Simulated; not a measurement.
# Hybrid perovskites: SnH5CN2Cl3 and SnH5CBr3N2 by DFT and G0W0, part 2 of 2

Aim: follow the gap through hybrid perovskites (SnH5CN2Cl3 and SnH5CBr3N2).

PBE, HSE06 and G0W0, plane waves, PAW. Known limits of the many-body steps: not at the basis limit; no spin-orbit coupling.

So far. Step 4 (SnH5CN2Cl3, CH(NH2)2SnCl3: HSE06): The gap stands +0.72 eV against PBE. Step 5 (SnH5CN2Cl3, CH(NH2)2SnCl3: PBE+SOC): The gap stands −0.11 eV against PBE.

The structure was built from a prototype and need not be the compound's stable phase.

### 6. SnH5CBr3N2, CH(NH2)2SnBr3: PBE

This step: DFT, PBE, plane waves, PAW.

The input, input.yaml:

```yaml
crystal:
  lattice:
    - [5.9650402997, 0.0139485565, 0.4905424432]
    - [0.0139485565, 5.9770895952, -0.0193469738]
    - [0.4905424432, -0.0193469738, 5.9655557176]
  atoms:
    - { symbol: C, position: [-0.0224595485, 0.9395827893, 0.0243059134] }
    - { symbol: H, position: [-0.0794076576, 0.7749073919, 0.086559174] }
    - { symbol: "N", position: [0.8798313547, 0.0279401068, 0.8647150535] }
    - { symbol: "N", position: [0.138742556, 0.0349695132, 0.1145529407] }
    - { symbol: H, position: [0.7573282442, 0.9427134544, -0.1998994836] }
    - { symbol: H, position: [0.2094024073, 0.9552630306, 0.2365187075] }
    - { symbol: H, position: [0.9273978723, 0.1788159711, 0.7913101401] }
    - { symbol: H, position: [0.207232286, 0.1868091371, 1.0627159899] }
    - { symbol: Sn, position: [0.4927506775, 0.4988571491, 0.5053532406] }
    - { symbol: Br, position: [0.4646301024, 0.5073658856, -0.0255486707] }
    - { symbol: Br, position: [0.4985847295, -0.03278435, 0.498851885] }
    - { symbol: Br, position: [0.0248636346, 0.5004252111, 0.5377023858] }
kpoints:
  mp_grid: { grid: [4, 4, 4] }
  band_path:
    path:
      - [[0.0, 0.0, 0.0], [0.5, 0.0, 0.0], [0.5, 0.5, 0.0], [0.0, 0.0, 0.0], [0.5, 0.5, 0.5], [0.5, 0.0, 0.0]]
      - [[0.5, 0.5, 0.0], [0.5, 0.5, 0.5]]
    npoints: 10
hamiltonian:
  xc: pbe
scf:
  occupations: { method: fermi_dirac, width: 0.02 }
  n_extra_bands: 8
output:
  eigenvalues: true
  write_density: true
  write_potential: true
  elf: true
  volumetric_format: npy
```

Command:

```sh
$ dft run input.yaml --threads 3 --pin off --max-ram 92160MiB --backend cuda --events-out ev --progress --plain --runs-dir out --devices 1 --max-vram 13GiB  # rebuilt from the run's record
```

Numbers of over 12 decimals in the logs are rounded to 6 here.

The log of the run:

```text
[...]
GPUs: using 1 of 1 available (devices: 1).
[...]
GPU FFT provider: cuFFT
GPU libraries: cuBLAS 13.8.2, cuFFT 12.4.0, cuSOLVER 12.3.4
Crystal: 12 atoms, lattice volume = 211.251 Å³
Basis set: ecut = 420 eV, 4089 PW (Γ)
Bands: 35, of which v1, the nominal top of the filled ones, is band 27 counted from 1 (26 counted from 0)
Symmetry: 1 space group operations
[...]
--- Band table (eV; the first three rows and the last of 36) ---
  k-point 0: bands = [... 23 lower, 0.7606, 0.8052, 0.8330, 1.2104, 5.6842, 6.6361, 7.5596, 8.1428, ... 4 higher]
  k-point 1: bands = [... 23 lower, 0.6953, 0.7825, 0.8817, 1.1957, 5.7127, 6.3835, 7.1089, 7.7228, ... 4 higher]
  k-point 2: bands = [... 23 lower, 0.6872, 0.7693, 0.9155, 1.5100, 5.0837, 5.7311, 7.4475, 7.7520, ... 4 higher]
  k-point 35: bands = [... 23 lower, 1.0324, 1.1544, 1.2146, 2.8412, 4.2530, 4.4542, 4.6461, 5.7055, ... 4 higher]
[key lines of the parts left out:]
SCF converged after 8 iterations
Free energy (F): -15477.657002 eV
Fermi energy:    3.547087 eV
```

Run time: 11 s. Hardware: 1 × NVIDIA H100 80GB HBM3 (shared by 6 runs) with 3 threads of AMD EPYC 7R13 (Zen 3), shared host; peak memory 1.1 GiB; 28 s of CPU time.

This step gave:

```yaml
gap: 1.412 eV
valence_top_at: R
conduction_bottom_at: R
least_direct_gap: 1.412 eV
```

The gap is direct, at (0.500, 0.500, 0.500).

Electronic bands along the path, in eV, zero at the top of the highest nominally filled band:

```csv
point,band 24,band 25,band 26,band 27,band 28,band 29,band 30,band 31
Γ,-2.08,-2.04,-2.01,-1.63,2.84,3.79,4.72,5.30
halfway,-2.14,-2.06,-1.97,-1.65,2.86,3.54,4.28,4.89
X,-2.17,-2.06,-1.94,-1.34,2.27,2.87,4.58,4.92
halfway,-2.16,-2.01,-1.88,-1.10,2.07,2.90,3.41,4.47
M,-2.23,-2.03,-1.71,-0.49,1.83,1.92,2.94,4.36
halfway,-2.19,-1.98,-1.93,-1.49,2.88,3.37,3.54,4.45
Γ,-2.08,-2.04,-2.01,-1.63,2.84,3.79,4.72,5.30
halfway,-2.11,-1.96,-1.84,-1.24,2.82,2.90,3.32,3.81
R,-1.81,-1.69,-1.63,0.00,1.41,1.61,1.80,2.86
halfway,-1.97,-1.88,-1.73,-0.95,1.90,2.86,3.13,3.46
X,-2.17,-2.06,-1.94,-1.34,2.27,2.87,4.58,4.92
jump to M,-2.23,-2.03,-1.71,-0.49,1.83,1.92,2.94,4.36
halfway,-1.97,-1.80,-1.71,-0.36,1.63,1.74,2.86,3.24
R,-1.81,-1.69,-1.63,0.00,1.41,1.61,1.80,2.86
```

The cell holds 12 atoms: 1 C, 5 H, 2 N, 1 Sn and 3 Br. Cell: a = 5.985 Å, b = 5.977 Å, c = 5.986 Å, α = 90.4°, β = 80.6°, γ = 89.7°.

The structure was relaxed with PBE-D3(BJ).

### 7. SnH5CBr3N2, CH(NH2)2SnBr3: G0W0

This step: G0W0 on PBE, plane waves, PAW.

input.yaml: that of step 6 with these lines changed.

```diff
@@ -20,7 +20,2 @@
   mp_grid: { grid: [4, 4, 4] }
-  band_path:
-    path:
-      - [[0.0, 0.0, 0.0], [0.5, 0.0, 0.0], [0.5, 0.5, 0.0], [0.0, 0.0, 0.0], [0.5, 0.5, 0.5], [0.5, 0.0, 0.0]]
-      - [[0.5, 0.5, 0.0], [0.5, 0.5, 0.5]]
-    npoints: 10
 hamiltonian:
@@ -28,9 +23,8 @@
 scf:
-  occupations: { method: fermi_dirac, width: 0.02 }
-  n_extra_bands: 8
-output:
-  eigenvalues: true
-  write_density: true
-  write_potential: true
-  elf: true
-  volumetric_format: npy
+  occupations: { method: fixed }
+gw:
+  n_empty_bands: 881
+  ecut_chi: 150.0
+  qp_bands: [v4, c4]
+  qp_kpoints: band_edges
+  screening: { model: contour_deformation }
```

The log of the run:

```text
GPUs: using 1 of 1 available (devices: 1).
[...]
GPU FFT provider: cuFFT
GPU libraries: cuBLAS 13.8.2, cuFFT 12.4.0, cuSOLVER 12.3.4
Crystal: 12 atoms, lattice volume = 211.251 Å³
Basis set: ecut = 420 eV, 4089 PW (Γ)
Bands: 39, of which v1, the nominal top of the filled ones, is band 27 counted from 1 (26 counted from 0)
Symmetry: 1 space group operations
[...]
k-points: 36 of 64 (time reversal used)
[...]
0    31      8.1428    -9.5677    -4.8539   -14.7326  0.6750     8.4607     8.4537  root
[...]
35    28      4.2530    -7.7482    -3.3925   -11.3574  0.7770     4.4707     4.4697  root
    35    29      4.4542    -8.2508    -3.4060   -11.8815  0.7756     4.6800     4.6789  root
    35    30      4.6460    -8.9516    -3.4429   -12.6311  0.7754     4.8838     4.8826  root
    35    31      5.7055    -8.9651    -4.2916   -14.5817  0.7646     7.1023     7.0305  root
[key lines of the parts left out:]
SCF converged after 8 iterations
Free energy (F): -15477.657002 eV
Fermi energy:    2.841158 eV
```

Run time: 6.7 min. Hardware: 1 × NVIDIA H100 80GB HBM3 (shared by 6 runs) with 3 threads; peak memory 9 GiB.

This step gave:

```
bands summed                                 : 908
RPA ε∞ on this mesh (eigenvalues)            : 4.542, 5.764, 6.053
plane waves in the screening matrix          : 873
G0W0 gap on the mesh                         : 2.413 eV
k of the valence top                         : -0.5, -0.5, -0.5
k of the conduction bottom                   : -0.5, -0.5, -0.5
starting gap on the mesh                     : 1.412 eV
least direct G0W0 gap on the computed points : 2.413 eV
```

The gap on the mesh goes from 1.41 eV to 2.41 eV, a correction of +1.00 eV. Between the two edge states, bare exchange in place of the xc potential would open the gap by 4.77 eV, and correlation takes back 3.77 eV.

### 8. SnH5CBr3N2, CH(NH2)2SnBr3: HSE06

This step: DFT, HSE06, plane waves, PAW.

input.yaml: that of step 7 with these lines changed.

```diff
@@ -20,11 +20,11 @@
   mp_grid: { grid: [4, 4, 4] }
+  band_path:
+    path: [[0.0, 0.0, 0.0], [0.5, 0.0, 0.0], [0.5, 0.5, 0.0], [0.5, 0.5, 0.5]]
+    npoints: 1
 hamiltonian:
-  xc: pbe
+  xc: hse06
 scf:
   occupations: { method: fixed }
-gw:
-  n_empty_bands: 881
-  ecut_chi: 150.0
-  qp_bands: [v4, c4]
-  qp_kpoints: band_edges
-  screening: { model: contour_deformation }
+  n_extra_bands: 8
+output:
+  eigenvalues: true
```

The log of the run:

```text
[...]
GPUs: using 1 of 1 available (devices: 1).
[...]
GPU FFT provider: cuFFT
GPU libraries: cuBLAS 13.8.2, cuFFT 12.4.0, cuSOLVER 12.3.4
Crystal: 12 atoms, lattice volume = 211.251 Å³
Basis set: ecut = 420 eV, 4089 PW (Γ)
Bands: 35, of which v1, the nominal top of the filled ones, is band 27 counted from 1 (26 counted from 0)
Symmetry: 1 space group operations
[...]
k-points: 36 of 64 (time reversal used)
[...]
Fermi energy:    2.498458 eV
[...]
--- Band table (eV; the first three rows and the last of 36) ---
  k-point 0: bands = [... 23 lower, -0.0940, -0.0619, -0.0267, 0.4074, 6.2832, 7.0132, 7.9898, 8.6215, ... 4 higher]
  k-point 1: bands = [... 23 lower, -0.1620, -0.0798, 0.0232, 0.4523, 6.3215, 6.7289, 7.5098, 8.1708, ... 4 higher]
  k-point 2: bands = [... 23 lower, -0.1813, -0.0895, 0.0523, 0.9359, 5.3312, 6.3497, 7.8575, 8.2104, ... 4 higher]
  k-point 35: bands = [... 23 lower, 0.1935, 0.3097, 0.3861, 2.4985, 4.4554, 4.6621, 4.8844, 6.3284, ... 4 higher]
[key lines of the parts left out:]
Free energy (F): -15487.315169 eV
```

It took 45 s on 1 × NVIDIA H100 80GB HBM3 (shared by 6 runs) with 3 threads; peak memory 1.8 GiB; 75 s of CPU time.

Numbers from this step:

```yaml
gap: 1.957 eV
valence_top_at: R
conduction_bottom_at: R
least_direct_gap: 1.957 eV
```

The gap stands +0.55 eV against PBE.

### 9. SnH5CBr3N2, CH(NH2)2SnBr3: PBE+SOC

This step: DFT, PBE with spin-orbit coupling, plane waves, PAW.

input.yaml: that of step 8 with these lines changed.

```diff
@@ -24,7 +24,14 @@
 hamiltonian:
-  xc: hse06
+  xc: pbe
 scf:
   occupations: { method: fixed }
-  n_extra_bands: 8
+  n_extra_bands: 16
+magnetization:
+  noncollinear: true
+  spin_orbit: true
 output:
   eigenvalues: true
+  write_density: true
+  write_potential: true
+  elf: true
+  volumetric_format: npy
```

The log of the run:

```text
[...]
GPUs: using 1 of 1 available (devices: 1).
[...]
GPU FFT provider: cuFFT
GPU libraries: cuBLAS 13.8.2, cuFFT 12.4.0, cuSOLVER 12.3.4
Crystal: 12 atoms, lattice volume = 211.251 Å³
Basis set: ecut = 420 eV, 4089 PW (Γ)
Bands: 70, of which v1, the nominal top of the filled ones, is band 54 counted from 1 (53 counted from 0)
[...]
k-point 0: bands = [... 50 lower, 0.9247, 0.9247, 1.2699, 1.2699, 5.6811, 5.6811, 6.6332, 6.6332, ... 12 higher]
  k-point 1: bands = [... 50 lower, 0.9332, 0.9607, 1.1888, 1.3165, 5.7089, 5.7099, 6.3138, 6.3984, ... 12 higher]
  k-point 2: bands = [... 50 lower, 0.9755, 0.9755, 1.5463, 1.5463, 5.0669, 5.0669, 5.7278, 5.7278, ... 12 higher]
  k-point 35: bands = [... 50 lower, 1.2797, 1.2797, 2.8434, 2.8434, 4.1283, 4.1283, 4.5232, 4.5232, ... 12 higher]
[key lines of the parts left out:]
SCF converged after 10 iterations
Magnetization: |M| = 0.0000 μB,  M = (+0.0000, +0.0000, +0.0000) μB
Free energy (F): -15480.868740 eV
Fermi energy:    2.843397 eV
```

Elapsed: 6.8 s, on 1 × NVIDIA H100 80GB HBM3 (shared by 6 runs) with 3 threads; peak memory 1.4 GiB.

This step gave:

* gap: 1.285 eV
* valence top at: R
* conduction bottom at: R
* least direct gap: 1.285 eV

The gap stands −0.13 eV against PBE.

### 10. The series together

Gaps in eV; G0W0 is the gap on the mesh, lowered by the amount that the mesh misses the start's edges, a rough step that assumes the same correction there; * marks bindings not settled in the k mesh.

```csv
member,atoms,space group,PBE,HSE06,spin-orbit change,G0W0,exciton binding,GW time
"SnH5CN2Cl3, CH(NH2)2SnCl3",12,P1,2.35,3.07,−0.11,3.86,-,5.7 min
"SnH5CBr3N2, CH(NH2)2SnBr3",12,P1,1.41,1.96,−0.13,2.41,-,6.7 min
```

### 11. Outcome

| Item | Value |
| --- | --- |
| SnH5CN2Cl3, CH(NH2)2SnCl3 | PBE 2.35, HSE06 3.07, G0W0 3.86 eV |
| SnH5CBr3N2, CH(NH2)2SnBr3 | PBE 1.41, HSE06 1.96, G0W0 2.41 eV |

**Reading.** G0W0 lies +0.46 to +0.79 eV from HSE06 over the members. The G0W0 correction on the mesh lies between +1.00 and +1.51 eV, so a single rigid shift would not do. The structures are generated and relaxed with symmetry kept; the mixed members are model cells. Bands and cutoff are finite, so the gap is not at the basis limit. The miss can reach some tenths of an eV and take either sign; the mesh is an error of its own. The many-body steps are scalar-relativistic: spin-orbit coupling is not in them.

[Paths, hosts, dates, memory and timing lines, banners, echoed tables and standing remarks are left out of the program output.]

[Logs are printed without paths, hosts, clocks, repeated set-up lines and the standing remarks that a program may print on its own settings, such as how far it seeks lower states.]

[Runs of the session that timed out or met a known fault of the program may be left out.]

[Cells called generated may have been cut or substituted from an entry of the Crystallography Open Database or the Materials Project.]

[Hosts, paths, dates, database ids (printed as entryN), source tags and the programs' standing remarks are cut or masked in the printed files.]
